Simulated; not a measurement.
# AlP (honeycomb monolayer): band edges against the vacuum level

Wanted: ionisation potential and electron affinity of AlP (honeycomb monolayer) from density functionals and G0W0.

Program: an electronic-structure code. Level of theory: density functionals and G0W0, plane waves, PAW, Coulomb interaction cut off across the vacuum. Results are calculated unless marked as measured.

## Step 1: Set-up

The cell holds 2 atoms: 1 Al and 1 P. Cell: a = 3.894 Å, b = 3.894 Å, c = 23.200 Å, α = 90.0°, β = 90.0°, γ = 120.0°. Vacuum lies along c.

The structure was relaxed with LDA. The runs that relaxed it are not among those shown. The Coulomb interaction is cut off across the vacuum.

## Step 2: LDA, 6×6×1 mesh

Levels along a band path, at the cheap level, show where the edges lie and whether the meshes to come will hold them.

This step: DFT, LDA, plane waves, PAW; PAW set soft_1.

Contents of input.yaml:

```yaml
crystal:
  lattice:
    - [3.8935174208, 0.0, 0.0]
    - [-1.9467587104, 3.3718849965, 0.0]
    - [0.0, 0.0, 23.2]
  atoms:
    - { symbol: Al, position: [0.3333333333, 0.6666666667, 0.4996058918] }
    - { symbol: P, position: [0.6666666667, 0.3333333333, 0.5003941082] }
  periodic: [true, true, false]
kpoints:
  mp_grid: { grid: [6, 6, 1] }
  band_path:
    path:
      - [0, 0, 0]
      - [0.5, 0, 0]
      - [0.3333333333333, 0.3333333333333, 0]
      - [0, 0, 0]
    npoints: 10
hamiltonian:
  xc: lda
  pseudopotentials: { kind: paw, paw: { folder: soft_1 }, xc_functional: pbe }
scf:
  occupations: { method: fermi_dirac, width: 0.02 }
  n_extra_bands: 4
output:
  eigenvalues: true
  write_density: true
  write_potential: true
  elf: true
  volumetric_format: npy
```

The run is started by

```sh
$ dft run input.yaml --threads 4 --pin off --max-ram 17510MiB --backend cpu --events-out ev --progress --plain --runs-dir out
```

Numbers of over 12 decimals in the logs are rounded to 6 here.

Log:

```text
scf.n_extra_bands = 4 over 4 filled bands (N_el = 8.0): the run solves 8 bands
Engine: dft, aarch64-unknown-linux-gnu
Pseudopotentials: kind: paw
Pseudopotential: Al, paw, valence charge 3, recommended cutoff 420 eV (normal), soft_1/Al.paw
Pseudopotential: P, paw, valence charge 5, recommended cutoff 420 eV (normal), soft_1/P.paw
Functional definition: SPW92
  exchange = slater_x
  correlation = pw_c
Crystal: 2 atoms, lattice volume = 304.581 Å³
Basis set: ecut = 420 eV, 6005 PW (Γ)
Bands: 8, of which v1, the nominal top of the filled ones, is band 4 counted from 1 (3 counted from 0)
Symmetry: 6 space group operations
Space group: P3m1 (ITA 156), of the structure as read, at distance tolerance 6.7e-5 Å
k-points: 7 of 36 (time reversal used)
Non-local potential: Al, projectors of the file, l = 0: 2, l = 1: 2, l = 2: 1
Non-local potential: P, projectors of the file, l = 0: 2, l = 1: 2, l = 2: 1
PAW form: soft (Blöchl's): semilocal exchange-correlation on the pseudo side does not see the compensation charge
PAW frozen core: Al, regenerated for the run's functional, and the local potential with it (the file was generated under x = pbe(κ = 0.804, μ = 0.219515), c = pbe(β = 0.066725))
PAW frozen core: P, regenerated for the run's functional, and the local potential with it (the file was generated under x = pbe(κ = 0.804, μ = 0.219515), c = pbe(β = 0.066725))
PAW one-centre angular grid: Al, 110 points (default); XC on 64 Gauss nodes
PAW one-centre angular grid: P, 110 points (default); XC on 64 Gauss nodes
Initial density: superposition of atomic densities (neutral atoms: chi_scale 0, normalization atom)
Initial wavefunctions: pseudopotential atomic-orbital guess
Functional: x = slater, c = lda
SCF iter   1: F=—  HF=-1239.556970 eV  |F-HF|=—  |Δ(HF+E_count)|=         —  Δρ=2.02e-2  dr2=2.26e0  ethr=3.10e-3  ⟨swp⟩=12.6  Hψ=823  notcnv=0
preconditioner: auto → none  [insulator: Δε(μ)=2.734 eV  Ē_g=9.659 eV  σ=0.020 eV  W_gap=1.00  n_scr=10 (ndim 8)  ℏωp=6.0 eV  f_vac=0.735  D(μ)=0.00/eV (n_scr^D=0)  ε∞_Penn≈1.4]
SCF iter   2: F=—  HF=-1238.816552 eV  |F-HF|=—  |Δ(HF+E_count)|=   7.40e-1  Δρ=7.72e-3  dr2=1.51e-1  ethr=3.10e-3  ⟨swp⟩=4.6  Hψ=222  notcnv=0
SCF iter   3: F=—  HF=-1238.769757 eV  |F-HF|=—  |Δ(HF+E_count)|=   4.68e-2  Δρ=3.20e-3  dr2=2.79e-2  ethr=1.88e-3  ⟨swp⟩=2.9  Hψ=110  notcnv=0
SCF iter   4: F=—  HF=-1238.766251 eV  |F-HF|=—  |Δ(HF+E_count)|=   3.51e-3  Δρ=1.53e-3  dr2=2.08e-2  ethr=3.49e-4  ⟨swp⟩=3.7  Hψ=135  notcnv=0
SCF iter   5: F=—  HF=-1238.761222 eV  |F-HF|=—  |Δ(HF+E_count)|=   5.03e-3  Δρ=3.82e-4  dr2=5.68e-4  ethr=2.60e-4  ⟨swp⟩=2.9  Hψ=105  notcnv=0
SCF iter   6: F=—  HF=-1238.761191 eV  |F-HF|=—  |Δ(HF+E_count)|=   3.11e-5  Δρ=6.09e-5  dr2=1.15e-5  ethr=7.10e-6  ⟨swp⟩=3.4  Hψ=148  notcnv=0
SCF iter   7: F=—  HF=-1238.761195 eV  |F-HF|=—  |Δ(HF+E_count)|=   3.35e-6  Δρ=2.62e-5  dr2=2.09e-6  ethr=1.44e-7  ⟨swp⟩=2.9  Hψ=96  notcnv=0
SCF iter   8: F=-1238.761194 eV  HF=-1238.761194 eV  |F-HF|=2.44e-8  |Δ(HF+E_count)|=   3.15e-7  Δρ=4.00e-6  dr2=5.19e-8  ethr=1.25e-9  ⟨swp⟩=5.3  Hψ=364  notcnv=0
SCF 1 converged in 8 iterations: F = -1238.761194 eV  dr2 = 5.19e-8
[...]
NSCF: frozen V_eff on 31 k-points
WARN: The output density's exchange-correlation potential varies sharply where the density is thin. Do not read a vacuum level from v_tot or v_xc, or from such a field of the output density. On a cell that repeats whose density bears no net charge and no dipole along the vacuum's axis use v_es (v_loc + v_h of the components); under efield.dipole_correction with no amplitude use v_es + v_field, which holds any externa [...]
SCF converged after 8 iterations
Free energy (F): -1238.761194 eV
Harris-Foulkes:  -1238.761194 eV  (|F-HF|=2.44e-8)
Internal energy: -1238.761194 eV  (E = F + TS)
E sigma→0 (E₀):  -1238.761194 eV
Fermi energy:    -4.410215 eV
--- Per-component energies (eV) ---
  E_band       = -78.189346
  E_kinetic    = 90.603630
  E_local      = -2327.594711  (includes V_loc(G=0)·N_el)
  E_nonlocal   = 44.896770
  E_hartree    = 1107.668557
  E_xc         = -108.387556
  E_vxc        = -89.146450  (∫ρ·V_xc dr)
  E_paw        = -974.715645  (= ΣΔE_a)
  E_vpaw       = -12.288938  (= ΣTr[D̂ρ^β])
  E_aug_tail   = -0.000004  (compensation charges beyond the density's cutoff)
  E_ewald      = 928.594696
  E_core_change = 0.173068  (= ΣΔE_core)
  E_smearing   = -0.000000  (= −TS)
  E_closure    = 0.000000  (closes the sum)
  Σ components = -1238.761194   (vs F -1238.761194, Δ=0.00e0)
--- Band table (eV; the first three rows and the last of 7) ---
  k-point 0: bands = ["-16.2316", "-7.5361", "-6.4658", "-6.4658", "-3.1386", "-1.0818", "-0.9973", "-0.9973"]
  k-point 1: bands = ["-15.9784", "-7.9326", "-7.2557", "-6.7902", "-2.4170", "-1.2172 (-1.2172°)", "-0.3094", "-0.2207"]
  k-point 2: bands = ["-15.3290", "-9.9487", "-7.2923", "-6.4962", "-2.9576", "-1.9112", "-0.1777", "1.2443"]
  k-point 6: bands = ["-14.6299", "-10.6680", "-9.1428", "-5.5418", "-2.9439", "-0.2781", "0.4119", "0.7083"]
  ° read free of the cell's end (the report's vacuum.weakly_bound_levels)
```

It took 1.8 s on 4 threads of Arm Neoverse V2, shared host; peak memory 0.41 GiB; 6.2 s of CPU time.

Numbers from this step:

- filled bands: 4
- gap: 2.271 eV
- valence top at: K
- conduction bottom at: M
- least direct gap: 2.597 eV
- cell height: 23.2 Å
- thickness between outer atoms: 0.01829 Å
- ionisation potential (top face): 5.566 eV
- electron affinity (top face): 3.295 eV

The gap is indirect, with the least direct gap 0.33 eV higher.

The planar mean of the electrostatic potential energy by height above the sheet's middle:

height above the sheet's middle (Å), planar mean of the electrostatic potential energy (eV) and a bar from the least value:
```
    -6.96        0.0 ##############################
    -6.53        0.0 ##############################
    -6.24        0.0 ##############################
    -5.80        0.0 ##############################
    -5.51        0.0 ##############################
    -5.08        0.0 ##############################
    -4.64        0.0 ##############################
    -4.35        0.0 ##############################
    -3.92        0.0 ##############################
    -3.62        0.0 ##############################
    -3.19        0.0 ##############################
    -2.75       -0.1 ##############################
    -2.46       -0.1 ##############################
    -2.03       -0.3 #############################
    -1.74       -0.6 #############################
    -1.30       -1.8 ##########################
    -0.87       -5.5 ###################
    -0.58      -10.5 #########
    -0.14      -14.7 
     0.14      -14.8 
     0.58      -10.7 ########
     0.87       -5.5 ###################
     1.30       -1.7 ##########################
     1.74       -0.5 #############################
     2.03       -0.2 #############################
     2.46       -0.1 ##############################
     2.75        0.0 ##############################
     3.19        0.0 ##############################
     3.62        0.0 ##############################
     3.92        0.0 ##############################
     4.35        0.0 ##############################
     4.64        0.0 ##############################
     5.08        0.0 ##############################
     5.51        0.0 ##############################
     5.80        0.0 ##############################
     6.24        0.0 ##############################
     6.53        0.0 ##############################
     6.96        0.0 ##############################
```

## Step 3: HSE06, 3×3×1 mesh

HSE06 mixes in a quarter of exact exchange at short range. Exchange couples all pairs of k points, which makes a full band path dear, so levels are read on the mesh and at chosen points.

This step: DFT, HSE06, plane waves, PAW; PAW set soft_1.

Contents of input.yaml:

```yaml
crystal:
  lattice:
    - [3.8935174208, 0.0, 0.0]
    - [-1.9467587104, 3.3718849965, 0.0]
    - [0.0, 0.0, 23.2]
  atoms:
    - { symbol: Al, position: [0.3333333333, 0.6666666667, 0.4996058918] }
    - { symbol: P, position: [0.6666666667, 0.3333333333, 0.5003941082] }
  periodic: [true, true, false]
kpoints:
  mp_grid: { grid: [3, 3, 1] }
  band_path:
    path: [[0.0, 0.0, 0.0], [0.5, 0.0, 0.0], [0.3333333333, 0.3333333333, 0.0]]
    npoints: 1
hamiltonian:
  xc: hse06
  pseudopotentials: { kind: paw, paw: { folder: soft_1 } }
scf:
  occupations: { method: fixed }
  n_extra_bands: 4
  convergence: { dr2_threshold: 1.0e-10 }
output:
  eigenvalues: true
```

Log:

```text
[...]
exact exchange: scf.exx.singularity resolves to wigner_seitz, which cuts the screened interaction at the faces of the exchange supercell's Wigner-Seitz cell, so that each pair interacts once, at the shortest of its separations (the periodic images that this leaves out come, for a point-like exchange hole, to about 0.001 eV on a filled level). The cut falls within the interaction's reach, and what an exchange supercel [...]
[...]
davidson cushion auto → on  (no smearing: the cushion is to keep the highest requested band from converging to the state above it; pin scf.eigensolver.cushion to override)
Crystal: 2 atoms, lattice volume = 304.581 Å³
Basis set: ecut = 420 eV, 6005 PW (Γ)
Bands: 8, of which v1, the nominal top of the filled ones, is band 4 counted from 1 (3 counted from 0)
Symmetry: 6 space group operations
[...]
k-points: 3 of 9 (time reversal used)
[...]
SCF 3 converged in 4 iterations: F = -1294.175316 eV  dr2 = 3.35e-11
hybrid outer 2: dexx = +3.194e-8 eV, tail = 1.23e-10 eV, Δε = 3.47e-4 eV (about 4.73e-6 eV left of the loop's levels)
the search or the solves at the SCF's close seem to have found levels that the self-consistency loop had missed (the run counts 1). By its estimate they hold under 1e-12 electrons; where the run keeps them, the occupations were computed again with them
NSCF: frozen V_eff on 3 k-points
hybrid SCF converged: 2 outer / 10 inner (+5 warm-up), last move |dexx| = 3.19e-8 eV, tail = 1.23e-10 eV
Stability not checked: this state was not tested for a lower state beside it, because the functional holds exact exchange (a hybrid, or Hartree-Fock), whose exchange loop this test does not read (fock_operator; see scf.lower_state_search)
Free energy (F): -1294.175316 eV
Frozen-core exchange: fock
[...]
Internal energy: -1294.175316 eV  (E = F + TS)
E sigma→0 (E₀):  -1294.175316 eV
Fermi energy:    -5.796697 eV
[...]
--- Band table (eV) ---
[...]
the weakly bound empty levels are not read free of the cell's end (exact_exchange)
```

Run time: 5.1 s. Hardware: 4 threads; peak memory 0.59 GiB.

Numbers from this step:

- gap: 3.283 eV
- valence top at: K
- conduction bottom at: M
- least direct gap: 3.473 eV
- cell height: 23.2 Å
- thickness between outer atoms: 0.01829 Å
- ionisation potential (top face): 5.824 eV
- electron affinity (top face): 2.542 eV
- exact-exchange fraction: 0.25

The gap stands +1.01 eV against LDA.

## Step 4: PBE0, 3×3×1 mesh

PBE0 keeps its quarter of exact exchange at all distances, which suits crystals with ε∞ near 4 best.

This step: DFT, PBE0, plane waves, PAW; PAW set soft_1.

Edit input.yaml of step 3 so:

```diff
@@ -15,3 +15,3 @@
 hamiltonian:
-  xc: hse06
+  xc: pbe0
   pseudopotentials: { kind: paw, paw: { folder: soft_1 } }
@@ -20,3 +20,2 @@
   n_extra_bands: 4
-  convergence: { dr2_threshold: 1.0e-10 }
 output:
```

Log:

```text
[...]
Crystal: 2 atoms, lattice volume = 304.581 Å³
Basis set: ecut = 420 eV, 6005 PW (Γ)
Bands: 8, of which v1, the nominal top of the filled ones, is band 4 counted from 1 (3 counted from 0)
Symmetry: 6 space group operations
[...]
k-points: 3 of 9 (time reversal used)
[...]
SCF 3 converged in 2 iterations: F = -1294.523149 eV  dr2 = 5.16e-8
[...]
Free energy (F): -1294.523149 eV
Frozen-core exchange: fock
[...]
Internal energy: -1294.523149 eV  (E = F + TS)
E sigma→0 (E₀):  -1294.523149 eV
Fermi energy:    -6.166932 eV
[...]
--- Band table (eV) ---
[...]
the weakly bound empty levels are not read free of the cell's end (exact_exchange)
```

Wall time 5.1 s (4 threads); peak memory 0.58 GiB.

This step gave:

```yaml
gap: 4.005 eV
valence_top_at: K
conduction_bottom_at: M
least_direct_gap: 4.198 eV
ionisation_potential_top_face: 6.195 eV
electron_affinity_top_face: 2.190 eV
```

The gap stands +1.73 eV against LDA.

## Step 5: G0W0@LDA, 101 bands, 6×6×1 mesh

Now the one-shot GW correction: screening in the RPA, then the self-energy of the levels asked for. This step takes PAW set soft_1 files.

This step: G0W0 on LDA, plane waves, PAW; PAW set soft_1.

Contents of input.yaml:

```yaml
crystal:
  lattice:
    - [3.8935174208, 0.0, 0.0]
    - [-1.9467587104, 3.3718849965, 0.0]
    - [0.0, 0.0, 23.2]
  atoms:
    - { symbol: Al, position: [0.3333333333, 0.6666666667, 0.4996058918] }
    - { symbol: P, position: [0.6666666667, 0.3333333333, 0.5003941082] }
  periodic: [true, true, false]
kpoints:
  mp_grid: { grid: [6, 6, 1] }
hamiltonian:
  xc: lda
  pseudopotentials: { kind: paw, paw: { folder: soft_1 }, xc_functional: pbe }
scf:
  occupations: { method: fixed }
gw:
  n_empty_bands: 97
  ecut_chi: 27.0
  qp_bands: [v2, c2]
  qp_kpoints: band_edges
  screening: { model: contour_deformation }
```

Log:

```text
[...]
Crystal: 2 atoms, lattice volume = 304.581 Å³
Basis set: ecut = 420 eV, 6005 PW (Γ)
Bands: 8, of which v1, the nominal top of the filled ones, is band 4 counted from 1 (3 counted from 0)
Symmetry: 6 space group operations
[...]
k-points: 7 of 36 (time reversal used)
[...]
1     6     -1.2171    -3.7425    -2.8822    -7.5697  0.7741    -0.2394    -0.2721  root
[...]
6     3     -9.1427   -15.4258     2.7795   -12.1557  0.6854    -9.6461    -9.6332  root
     6     4     -5.5417   -14.1007     1.6167   -12.0597  0.7354    -5.9709    -5.9660  root
     6     5     -2.9438    -4.8687    -3.0612    -8.9288  0.7520    -1.9125    -1.9448  root
     6     6     -0.2780    -2.9276    -3.2094    -7.0202  0.7553     0.6512     0.6051  root
[key lines of the parts left out:]
SCF converged after 8 iterations
Free energy (F): -1238.761194 eV
Fermi energy:    -5.541726 eV
```

The job ended after 11 s (4 threads; peak memory 0.81 GiB; 40 s of CPU time).

This step gave:

| Quantity | Value |
| --- | --- |
| bands summed | 101 |
| plane waves in the screening matrix | 109 |
| G0W0 gap on the mesh | 3.933 eV |
| k of the valence top | 0.3333, 0.3333, 0 |
| k of the conduction bottom | 0, -0.5, 0 |
| starting gap on the mesh | 2.271 eV |
| least direct G0W0 gap on the computed points | 4.021 eV |

The gap on the mesh goes from 2.27 eV to 3.93 eV, a correction of +1.66 eV, though a band edge has moved to another state.

[end of part 1 of 2]

[Paths, hosts, dates, memory and timing lines, banners, echoed tables and standing remarks are left out of the program output.]

[Logs are printed without paths, hosts, clocks, repeated set-up lines and the standing remarks that a program may print on its own settings, such as how far it seeks lower states.]

[Runs of the session that timed out or met a known fault of the program may be left out.]

[Cells called generated may have been cut or substituted from an entry of the Crystallography Open Database or the Materials Project.]

[Hosts, paths, dates, database ids (printed as entryN), source tags and the programs' standing remarks are cut or masked in the printed files.]
